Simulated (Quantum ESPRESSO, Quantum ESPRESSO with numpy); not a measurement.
Computed results, one entry a study.

```xyz
5
Lattice="5.849 0.000 0.000 0.000 5.849 0.000 0.000 0.000 5.849" Properties=species:S:1:pos:R:3 pbc="T T T" subject="KMgI3 (invented, perovskite type): band edges, effective masses and transport" method="DFT PBE, scalar-relativistic, plane waves, GBRV ultrasoft pseudopotentials" program="Quantum ESPRESSO 7.5 and Quantum ESPRESSO with numpy post-processing" settings_of_one_run="cutoff 45 Ry, 4×4×4 k-mesh, fixed occupations, SCF threshold 1.00e-11 Ry" cost="6 runs, 6.6 min in all on 4 MPI ranks of Arm Neoverse V2, shared host (the runs of this entry)" notes="The structure was built from a prototype and need not be the compound’s stable phase. The valence top is 3-fold degenerate, so holes have several branches whose masses depend on direction. Spin–orbit coupling, left out here, would split a branch off, which lowers the hole density of states and the p-type Seebeck coefficient. Semilocal functionals usually give gaps that are too small, and light masses that are too light along with them. Spin–orbit coupling is left out, which can shift and split bands of the heavier elements. The structure was built on a prototype and is not known to exist; its stability against other structures was not tested. A zone-centre mode is imaginary: this structure is unstable and would distort." gap="1.187 eV, indirect" valence_band_maximum="R" conduction_band_minimum="Γ" electron_masses_m="0.212, 0.212, 0.212" hole_masses_along_100_from_the_top_branch_down_m="22, 0.551, 0.551" hole_masses_along_111_from_the_top_branch_down_m="1.35, 0.682, 0.682" seebeck_coefficient_at_300_k_p_type_1e19_cm_minus3_x_y_z="477, 477, 477 µV/K"
K     0.000    0.000    0.000
Mg    2.924    2.924    2.924
I     2.924    2.924    0.000
I     2.924    0.000    2.924
I     0.000    2.924    2.924
```

[Launcher and loader lines and one remark on files are left out of these logs.]

[Logs are printed without paths, hosts, clocks, repeated set-up lines and the standing remarks that a program may print on its own settings, such as how far it seeks lower states.]

[Hosts, paths, dates, database ids (printed as entryN), source tags and the programs' standing remarks are cut or masked in the printed files.]
